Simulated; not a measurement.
# Simulated STM of Ag(211)

What would an STM show on Ag(211) at several biases?

Method: plane-wave DFT, PBE-D3(BJ), built-in PAW, in the first sound run; inputs show where later runs differ.

### Step 1. Starting point

The cell holds 11 atoms: 11 Ag. Its edges and angles: a = 2.892 Å, b = 7.084 Å, c = 25.349 Å, α = 90.0°, β = 90.0°, γ = 90.0°. Vacuum lies along c.

### Step 2. Relaxation

The structure is relaxed first, because levels and dipoles at a surface follow the positions of the outer atoms.

input.yaml

```yaml
crystal:
  lattice:
    - [2.89206674, 0.0, 0.0]
    - [0.0, 7.0840878, 0.0]
    - [0.0, 0.0, 25.34867754]
  atoms:
    - { symbol: Ag, position: [0.5, 0.0, 0.3353232131] }
    - { symbol: Ag, position: [0.0, 0.66666667, 0.3682585705] }
    - { symbol: Ag, position: [0.5, 0.33333333, 0.4011939278] }
    - { symbol: Ag, position: [0.0, 0.0, 0.4341292852] }
    - { symbol: Ag, position: [0.5, 0.66666667, 0.4670646426] }
    - { symbol: Ag, position: [0.0, 0.33333333, 0.5] }
    - { symbol: Ag, position: [0.5, 0.0, 0.5329353574] }
    - { symbol: Ag, position: [0.0, 0.66666667, 0.5658707148] }
    - { symbol: Ag, position: [0.5, 0.33333333, 0.5988060722] }
    - { symbol: Ag, position: [0.0, 0.0, 0.6317414295] }
    - { symbol: Ag, position: [0.5, 0.66666667, 0.6646767869] }
kpoints:
  mp_grid: { grid: [10, 4, 1] }
hamiltonian:
  xc: pbe
  dispersion: d3bj
scf:
  occupations: { method: fermi_dirac, width: 0.1 }
  convergence: { dr2_threshold: 1.0e-08 }
efield:
  axis: 3
  dipole_correction: true
  ramp_position: 0.97
  ramp_width: 0.06
relax:
  f_tol: 0.015
  max_steps: 90
  constraints: [{ sites: [0, 1, 2] }]
output:
  write_potential: true
  write_density: true
  volumetric_format: npy
```

On the command line:

```bash
> dft run input.yaml --threads 4 --pin off --max-ram 6144MiB --backend cpu --events-out ev --progress --plain --runs-dir out
```

Numbers of over 12 decimals in the logs are rounded to 6 here.

What it wrote:

```text
Engine: dft, x86_64-unknown-linux-gnu
Pseudopotentials: kind: paw
Pseudopotential: Ag, paw, valence charge 19, recommended cutoff 420 eV (normal), Ag.paw
Functional definition: PBE
  parameter kappa = 0.804
  parameter beta = 0.066725
  exchange = pbe_x(kappa = kappa, mu = beta*pi^2/3)
  correlation = pbe_c(beta = beta)
Crystal: 11 atoms, lattice volume = 519.335 Å³
Basis set: ecut = 420 eV, 10131 PW (Γ), exchange–correlation on 40×96×360 points (8 copies of the dense FFT grid, shifted against one another)
Bands: 126, of which v1, the nominal top of the filled ones, is band 105 counted from 1 (104 counted from 0)
Symmetry: 2 space group operations
k-points: 18 of 40 (time reversal used)
Non-local potential: Ag, projectors of the file, l = 0: 3, l = 1: 2, l = 2: 2, l = 3: 1
PAW form: soft (Blöchl's): semilocal exchange-correlation on the pseudo side does not see the compensation charge
PAW one-centre angular grid: Ag, 590 points (default); XC on 64 Gauss nodes
Initial density: superposition of atomic densities (neutral atoms: chi_scale 0, normalization atom), corrected by the library's trained network
Initial wavefunctions: pseudopotential atomic-orbital guess
Functional: x = pbe(κ = 0.804, μ = 0.219515), c = pbe(β = 0.066725)
SCF iter   1: F=—  HF=-83498.659578 eV  |F-HF|=—  |Δ(HF+E_count)|=         —  Δρ=1.02e-3  dr2=7.77e-3  ethr=1.77e-3  p=-0.000 e·Å  D=-5.00e-11 V/Å  ΔV_dip=0.00 eV  dr2_dipole=4.54e-8  V_vac-E_F(+/−)=4.16/4.16 eV  ⟨swp⟩=7.2  Hψ=9184  notcnv=0  defer=85
efield: sawtooth ramp at fractional position 0.9700 (set: `efield.ramp_position`, or a place that a band, a saddle search or an elastic batch's reference lends), width 0.0600; the density the first Hamiltonian is built on has a dipole p = -0.000 e·Å; the dipole correction subtracts the counter field D = -5.00e-11 V/Å, which shifts the + side's vacuum level by +0.00 eV against the − side's; the planar-averaged density in the ramp window peaks in size at 1.6e-6 e/Å³
preconditioner: auto → LDOS  [metal: Δε(μ)=0.100 eV  Ē_g=9.017 eV  σ=0.100 eV  W_gap=0.24  n_scr=92 (ndim 8)  ℏωp=17.9 eV  f_vac=0.590  D(μ)=2.32/eV (n_scr^D=8)  β→1.0]
SCF iter   2: F=—  HF=-83498.673989 eV  |F-HF|=—  |Δ(HF+E_count)|=   1.44e-2  Δρ=1.06e-3  dr2=6.45e-3  ethr=3.72e-6  p=-0.000 e·Å  D=-2.62e-7 V/Å  ΔV_dip=0.00 eV  dr2_dipole=1.31e-7  V_vac-E_F(+/−)=4.23/4.23 eV  ⟨swp⟩=3.1  Hψ=5539  notcnv=0  defer=156
SCF iter   3: F=—  HF=-83498.672233 eV  |F-HF|=—  |Δ(HF+E_count)|=   1.76e-3  Δρ=2.94e-4  dr2=3.33e-4  ethr=3.09e-6  p=-0.000 e·Å  D=-3.40e-7 V/Å  ΔV_dip=0.00 eV  dr2_dipole=4.83e-9  V_vac-E_F(+/−)=4.23/4.23 eV  ⟨swp⟩=2.2  Hψ=3717  notcnv=0  defer=156
SCF iter   4: F=—  HF=-83498.672225 eV  |F-HF|=—  |Δ(HF+E_count)|=   8.44e-6  Δρ=5.52e-5  dr2=1.44e-5  ethr=1.60e-7  p=-0.000 e·Å  D=-1.03e-6 V/Å  ΔV_dip=0.00 eV  dr2_dipole=2.00e-10  V_vac-E_F(+/−)=4.23/4.23 eV  ⟨swp⟩=2.6  Hψ=3876  notcnv=0  defer=156
SCF iter   5: F=—  HF=-83498.672141 eV  |F-HF|=—  |Δ(HF+E_count)|=   8.39e-5  Δρ=1.97e-5  dr2=1.79e-6  ethr=6.88e-9  p=-0.000 e·Å  D=-4.29e-7 V/Å  ΔV_dip=0.00 eV  dr2_dipole=4.14e-11  V_vac-E_F(+/−)=4.24/4.24 eV  ⟨swp⟩=3.8  Hψ=4982  notcnv=0  defer=156
SCF iter   6: F=—  HF=-83498.672142 eV  |F-HF|=—  |Δ(HF+E_count)|=   1.39e-6  Δρ=6.59e-6  dr2=2.31e-7  ethr=8.56e-10  p=0.000 e·Å  D=1.58e-8 V/Å  ΔV_dip=-0.00 eV  dr2_dipole=6.76e-12  V_vac-E_F(+/−)=4.24/4.24 eV  ⟨swp⟩=2.0  Hψ=3187  notcnv=0  defer=156
SCF iter   7: F=—  HF=-83498.672142 eV  |F-HF|=—  |Δ(HF+E_count)|=   9.22e-8  Δρ=2.46e-6  dr2=2.88e-8  ethr=1.11e-10  p=-0.000 e·Å  D=-5.86e-10 V/Å  ΔV_dip=0.00 eV  dr2_dipole=5.01e-15  V_vac-E_F(+/−)=4.24/4.24 eV  ⟨swp⟩=2.1  Hψ=3176  notcnv=0  defer=156
SCF iter   8: F=-83498.672142 eV  HF=-83498.672142 eV  |F-HF|=3.90e-9  |Δ(HF+E_count)|=   3.95e-8  Δρ=5.10e-7  dr2=1.31e-9  ethr=4.78e-12  p=-0.000 e·Å  D=-3.08e-9 V/Å  ΔV_dip=0.00 eV  dr2_dipole=1.32e-15  V_vac-E_F(+/−)=4.24/4.24 eV  ⟨swp⟩=8.7  Hψ=13392  notcnv=0
SCF 1 converged in 8 iterations: F = -83498.672142 eV  dr2 = 1.31e-9
  greatest PAW one-centre occupation: 1.000 electrons in one spin orbital (limit 2), on the Ag atom at site 6 (counted from 0), in its partial waves of l = 0
relax step   1: F+E_penalty+E_count = -83498.67214222 eV  Δ(F+E_penalty+E_count) = +0.000e0 eV  max|allowed force component| = 2.515e-1 eV/Å  Δτ_max = 0.0000 Å  (8 SCF iters, accepted)
Initial density: handed on by an earlier stage of this run
Initial wavefunctions: those handed on with the density
iter 1 solved again at ethr=2.09e-5 eV; its pass at ethr=3.10e-3 eV (dr2=4.37e-2 eV) is discarded
SCF iter   1: F=—  HF=-83498.705399 eV  |F-HF|=—  |Δ(HF+E_count)|=         —  Δρ=2.69e-3  dr2=3.88e-2  ethr=2.09e-5  p=-0.000 e·Å  D=-4.15e-8 V/Å  ΔV_dip=0.00 eV  dr2_dipole=8.81e-7  V_vac-E_F(+/−)=4.23/4.23 eV  ⟨swp⟩=2.0  Hψ=8410  notcnv=0  defer=182
efield: sawtooth ramp at fractional position 0.9700 (set: `efield.ramp_position`, or a place that a band, a saddle search or an elastic batch's reference lends), width 0.0600; the density the first Hamiltonian is built on has a dipole p = -0.000 e·Å; the dipole correction subtracts the counter field D = -4.15e-8 V/Å, which shifts the + side's vacuum level by +0.00 eV against the − side's; the planar-averaged density in the ramp window peaks in size at 2.8e-7 e/Å³
preconditioner: auto → LDOS  [metal: Δε(μ)=0.098 eV  Ē_g=9.057 eV  σ=0.100 eV  W_gap=0.23  n_scr=92 (ndim 8)  ℏωp=17.9 eV  f_vac=0.593  D(μ)=2.28/eV (n_scr^D=8)  β→1.0]
SCF iter   2: F=—  HF=-83498.706723 eV  |F-HF|=—  |Δ(HF+E_count)|=   1.32e-3  Δρ=2.84e-3  dr2=4.60e-2  ethr=1.86e-5  p=-0.011 e·Å  D=-3.88e-3 V/Å  ΔV_dip=0.10 eV  dr2_dipole=1.67e-3  V_vac-E_F(+/−)=4.34/4.24 eV  ⟨swp⟩=2.0  Hψ=4063  notcnv=0  defer=182
SCF iter   3: F=—  HF=-83498.693412 eV  |F-HF|=—  |Δ(HF+E_count)|=   1.33e-2  Δρ=5.88e-4  dr2=1.65e-3  ethr=1.86e-5  p=-0.002 e·Å  D=-7.13e-4 V/Å  ΔV_dip=0.02 eV  dr2_dipole=3.94e-5  V_vac-E_F(+/−)=4.26/4.24 eV  ⟨swp⟩=2.0  Hψ=3874  notcnv=0  defer=182
SCF iter   4: F=—  HF=-83498.693101 eV  |F-HF|=—  |Δ(HF+E_count)|=   3.10e-4  Δρ=2.06e-4  dr2=1.90e-4  ethr=7.91e-7  p=-0.003 e·Å  D=-9.89e-4 V/Å  ΔV_dip=0.03 eV  dr2_dipole=4.51e-6  V_vac-E_F(+/−)=4.27/4.24 eV  ⟨swp⟩=2.0  Hψ=3804  notcnv=0  defer=182
SCF iter   5: F=—  HF=-83498.693090 eV  |F-HF|=—  |Δ(HF+E_count)|=   1.16e-5  Δρ=4.60e-5  dr2=1.12e-5  ethr=9.07e-8  p=-0.003 e·Å  D=-1.01e-3 V/Å  ΔV_dip=0.03 eV  dr2_dipole=5.12e-9  V_vac-E_F(+/−)=4.27/4.24 eV  ⟨swp⟩=2.0  Hψ=3795  notcnv=0  defer=182
SCF iter   6: F=—  HF=-83498.693015 eV  |F-HF|=—  |Δ(HF+E_count)|=   7.46e-5  Δρ=1.54e-5  dr2=1.20e-6  ethr=5.34e-9  p=-0.003 e·Å  D=-9.95e-4 V/Å  ΔV_dip=0.03 eV  dr2_dipole=9.82e-9  V_vac-E_F(+/−)=4.27/4.24 eV  ⟨swp⟩=2.0  Hψ=3427  notcnv=0  defer=184
SCF iter   7: F=—  HF=-83498.693016 eV  |F-HF|=—  |Δ(HF+E_count)|=   4.18e-7  Δρ=3.41e-6  dr2=6.13e-8  ethr=5.74e-10  p=-0.003 e·Å  D=-1.00e-3 V/Å  ΔV_dip=0.03 eV  dr2_dipole=2.22e-9  V_vac-E_F(+/−)=4.27/4.24 eV  ⟨swp⟩=2.0  Hψ=3813  notcnv=0  defer=184
SCF iter   8: F=—  HF=-83498.693016 eV  |F-HF|=—  |Δ(HF+E_count)|=   1.03e-7  Δρ=1.41e-6  dr2=1.20e-8  ethr=4.78e-12  p=-0.003 e·Å  D=-1.00e-3 V/Å  ΔV_dip=0.03 eV  dr2_dipole=1.04e-10  V_vac-E_F(+/−)=4.27/4.24 eV  ⟨swp⟩=9.1  Hψ=14381  notcnv=0
SCF iter   9: F=-83498.693016 eV  HF=-83498.693016 eV  |F-HF|=1.70e-9  |Δ(HF+E_count)|=   1.20e-8  Δρ=3.96e-7  dr2=8.28e-10  ethr=4.78e-12  p=-0.003 e·Å  D=-1.00e-3 V/Å  ΔV_dip=0.03 eV  dr2_dipole=1.76e-11  V_vac-E_F(+/−)=4.27/4.24 eV  ⟨swp⟩=8.1  Hψ=13195  notcnv=0
SCF 2 converged in 9 iterations: F = -83498.693016 eV  dr2 = 8.28e-10
  greatest PAW one-centre occupation: 1.000 electrons in one spin orbital (limit 2), on the Ag atom at site 4 (counted from 0), in its partial waves of l = 0
relax step   2: F+E_penalty+E_count = -83498.69301563 eV  Δ(F+E_penalty+E_count) = -2.087e-2 eV  max|allowed force component| = 1.277e-1 eV/Å  Δτ_max = 0.1539 Å  (9 SCF iters, accepted)
SCF iter   1: F=—  HF=-83498.697490 eV  |F-HF|=—  |Δ(HF+E_count)|=         —  Δρ=7.36e-4  dr2=2.78e-3  ethr=1.43e-5  p=-0.003 e·Å  D=-1.00e-3 V/Å  ΔV_dip=0.03 eV  dr2_dipole=3.98e-5  V_vac-E_F(+/−)=4.27/4.24 eV  ⟨swp⟩=3.1  Hψ=5133  notcnv=0  defer=187
efield: sawtooth ramp at fractional position 0.9700 (set: `efield.ramp_position`, or a place that a band, a saddle search or an elastic batch's reference lends), width 0.0600; the density the first Hamiltonian is built on has a dipole p = -0.003 e·Å; the dipole correction subtracts the counter field D = -1.00e-3 V/Å, which shifts the + side's vacuum level by +0.03 eV against the − side's; the planar-averaged density in the ramp window peaks in size at 2.8e-7 e/Å³
preconditioner: auto → LDOS  [metal: Δε(μ)=0.099 eV  Ē_g=9.059 eV  σ=0.100 eV  W_gap=0.24  n_scr=92 (ndim 8)  ℏωp=17.9 eV  f_vac=0.592  D(μ)=2.31/eV (n_scr^D=8)  β→1.0]
SCF iter   2: F=—  HF=-83498.697627 eV  |F-HF|=—  |Δ(HF+E_count)|=   1.37e-4  Δρ=7.03e-4  dr2=4.63e-3  ethr=1.33e-6  p=-0.000 e·Å  D=-1.54e-5 V/Å  ΔV_dip=0.00 eV  dr2_dipole=9.52e-4  V_vac-E_F(+/−)=4.24/4.24 eV  ⟨swp⟩=2.3  Hψ=4444  notcnv=0  defer=187
SCF iter   3: F=—  HF=-83498.696724 eV  |F-HF|=—  |Δ(HF+E_count)|=   9.03e-4  Δρ=1.81e-4  dr2=1.94e-4  ethr=1.33e-6  p=-0.003 e·Å  D=-1.11e-3 V/Å  ΔV_dip=0.03 eV  dr2_dipole=1.67e-5  V_vac-E_F(+/−)=4.27/4.24 eV  ⟨swp⟩=2.0  Hψ=3878  notcnv=0  defer=187
SCF iter   4: F=—  HF=-83498.696707 eV  |F-HF|=—  |Δ(HF+E_count)|=   1.68e-5  Δρ=1.61e-4  dr2=1.26e-4  ethr=9.30e-8  p=-0.003 e·Å  D=-9.62e-4 V/Å  ΔV_dip=0.02 eV  dr2_dipole=1.29e-6  V_vac-E_F(+/−)=4.26/4.24 eV  ⟨swp⟩=2.6  Hψ=3952  notcnv=0  defer=187
SCF iter   5: F=—  HF=-83498.696636 eV  |F-HF|=—  |Δ(HF+E_count)|=   7.11e-5  Δρ=5.81e-5  dr2=1.85e-5  ethr=6.04e-8  p=-0.003 e·Å  D=-9.92e-4 V/Å  ΔV_dip=0.03 eV  dr2_dipole=1.93e-7  V_vac-E_F(+/−)=4.26/4.24 eV  ⟨swp⟩=2.0  Hψ=3683  notcnv=0  defer=187
SCF iter   6: F=—  HF=-83498.696670 eV  |F-HF|=—  |Δ(HF+E_count)|=   3.42e-5  Δρ=1.81e-5  dr2=1.48e-6  ethr=8.83e-9  p=-0.003 e·Å  D=-1.01e-3 V/Å  ΔV_dip=0.03 eV  dr2_dipole=1.88e-10  V_vac-E_F(+/−)=4.26/4.24 eV  ⟨swp⟩=2.0  Hψ=3795  notcnv=0  defer=187
SCF iter   7: F=—  HF=-83498.696641 eV  |F-HF|=—  |Δ(HF+E_count)|=   2.94e-5  Δρ=3.85e-6  dr2=7.71e-8  ethr=7.07e-10  p=-0.003 e·Å  D=-1.02e-3 V/Å  ΔV_dip=0.03 eV  dr2_dipole=2.10e-12  V_vac-E_F(+/−)=4.26/4.24 eV  ⟨swp⟩=2.0  Hψ=3866  notcnv=0  defer=187
SCF iter   8: F=-83498.696641 eV  HF=-83498.696641 eV  |F-HF|=7.86e-10  |Δ(HF+E_count)|=   1.66e-8  Δρ=7.31e-7  dr2=2.46e-9  ethr=4.78e-12  p=-0.003 e·Å  D=-1.02e-3 V/Å  ΔV_dip=0.03 eV  dr2_dipole=2.02e-11  V_vac-E_F(+/−)=4.26/4.24 eV  ⟨swp⟩=7.0  Hψ=15169  notcnv=0
SCF 3 converged in 8 iterations: F = -83498.696641 eV  dr2 = 2.46e-9
relax step   3: F+E_penalty+E_count = -83498.69664056 eV  Δ(F+E_penalty+E_count) = -3.625e-3 eV  max|allowed force component| = 7.667e-3 eV/Å  Δτ_max = 0.0391 Å  (8 SCF iters, accepted)
NSCF: frozen V_eff on 18 k-points
the band table was solved once a step of the walk had ended and its energy, with any forces and stress, was formed, with the checks that follow a solve (11757 applications of the Hamiltonian). They found nothing against the state; the energy, forces and stress were not computed again (output.eigenvalues in the input reference)
SCF converged after 8 iterations
Free energy (F): -83498.696641 eV
Harris-Foulkes:  -83498.696641 eV  (|F-HF|=7.86e-10)
Internal energy: -83498.614408 eV  (E = F + TS)
E sigma→0 (E₀):  -83498.655524 eV
Entropy (-TS):   -0.082233 eV (-7.476 meV/atom)
Fermi energy:    3.588013 eV
Dipole field:    D = -0.001015 V/Å  (p = -0.002914 e·Å, saw-weighted, corrected)
Work function:   Φ+ = 4.2637 eV   Φ− = 4.2379 eV
Levels:          The Fermi level and band energies are counted from a zero that moves with the ramp; work functions are not
--- Per-component energies (eV) ---
  E_band       = -5433.280974
  E_kinetic    = 5801.546651
  E_local      = -358968.675627  (includes V_loc(G=0)·N_el)
  E_nonlocal   = 882.214660
  E_hartree    = 176981.687306
  E_xc         = -2030.485150
  E_vxc        = -2579.374949  (∫ρ·V_xc dr)
  E_paw        = -42925.282339  (= ΣΔE_a)
  E_vpaw       = -4532.371753  (= ΣTr[D̂ρ^β])
  E_aug_tail   = 0.003552  (compensation charges beyond the density's cutoff)
  E_efield     = 0.000001  (sawtooth field / dipole correction)
  E_vefield    = -0.004089  (∫n·V_field dr)
  E_ewald      = 136765.192207
  E_disp       = -4.815669  (pairwise vdW)
  E_smearing   = -0.082233  (= −TS)
  E_closure    = 0.000000  (closes the sum)
  Σ components = -83498.696641   (vs F -83498.696641, Δ=0.00e0)
--- Forces (eV/Å), atoms counted from 1 ---
  atom   1  Ag     0.00000000    -0.00075917     0.20397760
  atom   2  Ag     0.00000000    -0.04431582    -0.01582887
  atom   3  Ag     0.00000000     0.05818725    -0.19003637
  atom   4  Ag     0.00000000     0.00332264     0.00363757
  atom   5  Ag     0.00000000    -0.00272359     0.00447428
  atom   6  Ag     0.00000000    -0.00308257     0.00398787
  atom   7  Ag     0.00000000    -0.00361082     0.00040106
  atom   8  Ag     0.00000000    -0.00437701    -0.00658559
  atom   9  Ag     0.00000000     0.00182218    -0.00766670
  atom  10  Ag     0.00000000    -0.00340057    -0.00015663
  atom  11  Ag     0.00000000    -0.00106812     0.00378786
  max |Σ_I F_I| component: 7.91e-6 eV/Å
--- Band table (eV; the first three rows and the last of 18) ---
  k-point 0: bands = [... 101 lower, 0.7861, 0.9405, 1.2321, 2.1377, 2.2540, 2.8032, 3.9492, 4.0383, ... 17 higher]
  k-point 1: bands = [... 101 lower, 0.7014, 0.7439, 1.0665, 2.2192, 2.7035, 2.9335, 4.1448, 4.3586, ... 17 higher]
  k-point 2: bands = [... 101 lower, 0.6492, 0.6955, 1.0009, 1.6243, 3.1398, 3.4926, 3.8888, 4.4372, ... 17 higher]
  k-point 17: bands = [... 101 lower, 3.6891, 3.8138, 4.1300, 4.1531, 4.6653, 5.1186, 5.8567, 6.5032, ... 17 higher]
--- Relaxed structure (3 steps of the walk, 3 accepted, 0 SCFs on fresh bases) ---
  F+E_penalty+E_count = -83498.69664056 eV   max|allowed force component| = 7.667e-3 eV/Å
  atoms:
    - { symbol: Ag, position: [0.5, 0.0, 0.335323] }
    - { symbol: Ag, position: [0.0, 0.66666667, 0.3682585705] }
    - { symbol: Ag, position: [0.5, 0.333333, 0.401194] }
    - { symbol: Ag, position: [0.0, 0.00106301, 0.433381] }
    - { symbol: Ag, position: [0.5, 0.663797, 0.466841] }
    - { symbol: Ag, position: [0.0, 0.328597, 0.500256] }
    - { symbol: Ag, position: [0.5, -0.00503387, 0.531394] }
    - { symbol: Ag, position: [0.0, 0.657061, 0.564092] }
    - { symbol: Ag, position: [0.5, 0.324211, 0.600448] }
    - { symbol: Ag, position: [0.0, -0.00568721, 0.630219] }
    - { symbol: Ag, position: [0.5, 0.662248, 0.660227] }
```

Run time: 77 s. Hardware: 4 threads of Intel Xeon Platinum 8488C (Sapphire Rapids), shared host; peak memory 1.9 GiB.

Step by step:

| step | energy less that of the first step (eV) | largest force component (eV/Å) |
| --- | --- | --- |
| 1 | 0.0000 | 0.2515 |
| 2 | -0.0209 | 0.1277 |
| 3 | -0.0245 | 0.0077 |

The run keeps the 2 symmetry operations that it works with, so distortions that break them were not tested.

The atoms that moved most (Å):

| atom | dx | dy | dz | length |
| --- | --- | --- | --- | --- |
| Ag11 | 0.000 | -0.031 | -0.113 | 0.117 |
| Ag8 | 0.000 | -0.068 | -0.045 | 0.082 |
| Ag9 | 0.000 | -0.065 | 0.042 | 0.077 |
| Ag10 | 0.000 | -0.040 | -0.039 | 0.056 |
| Ag7 | 0.000 | -0.036 | -0.039 | 0.053 |
| Ag6 | 0.000 | -0.034 | 0.006 | 0.034 |
| Ag5 | 0.000 | -0.020 | -0.006 | 0.021 |
| Ag4 | 0.000 | 0.008 | -0.019 | 0.020 |

The relaxed structure:

```cif
data_structure
_symmetry_space_group_name_H-M 'P 1'
_symmetry_Int_Tables_number 1
_cell_length_a 2.8921
_cell_length_b 7.0841
_cell_length_c 25.3487
_cell_angle_alpha 90.000
_cell_angle_beta 90.000
_cell_angle_gamma 90.000
_cell_volume 519.33
loop_
_atom_site_label
_atom_site_type_symbol
_atom_site_fract_x
_atom_site_fract_y
_atom_site_fract_z
_atom_site_occupancy
Ag1 Ag 0.50000 0.00000 0.33532 1
Ag2 Ag 0.00000 0.66667 0.36826 1
Ag3 Ag 0.50000 0.33333 0.40119 1
Ag4 Ag 0.00000 0.00106 0.43338 1
Ag5 Ag 0.50000 0.66380 0.46684 1
Ag6 Ag 0.00000 0.32860 0.50026 1
Ag7 Ag 0.50000 0.99497 0.53139 1
Ag8 Ag 0.00000 0.65706 0.56409 1
Ag9 Ag 0.50000 0.32421 0.60045 1
Ag10 Ag 0.00000 0.99431 0.63022 1
Ag11 Ag 0.50000 0.66225 0.66023 1
```

This step gave:

| Property | Result |
| --- | --- |
| energy at zero smearing | -83498.6555 eV |
| work function, upper face | 4.264 eV |
| work function, lower face | 4.238 eV |
| dipole along the normal | -0.002914 e·Å |
| step between the vacuum levels | 0.02574 eV |

The relaxation took 3 steps and lowered the energy by 0.024 eV; the largest force on the free atoms ends at 0.0077 eV/Å.

The work function of the upper face is 4.26 eV.

(Continued in part 2 of 3.)

[Logs are printed without paths, hosts, clocks, repeated set-up lines and the standing remarks that a program may print on its own settings, such as how far it seeks lower states.]

[Hosts, paths, dates, database ids (printed as entryN), source tags and the programs' standing remarks are cut or masked in the printed files.]
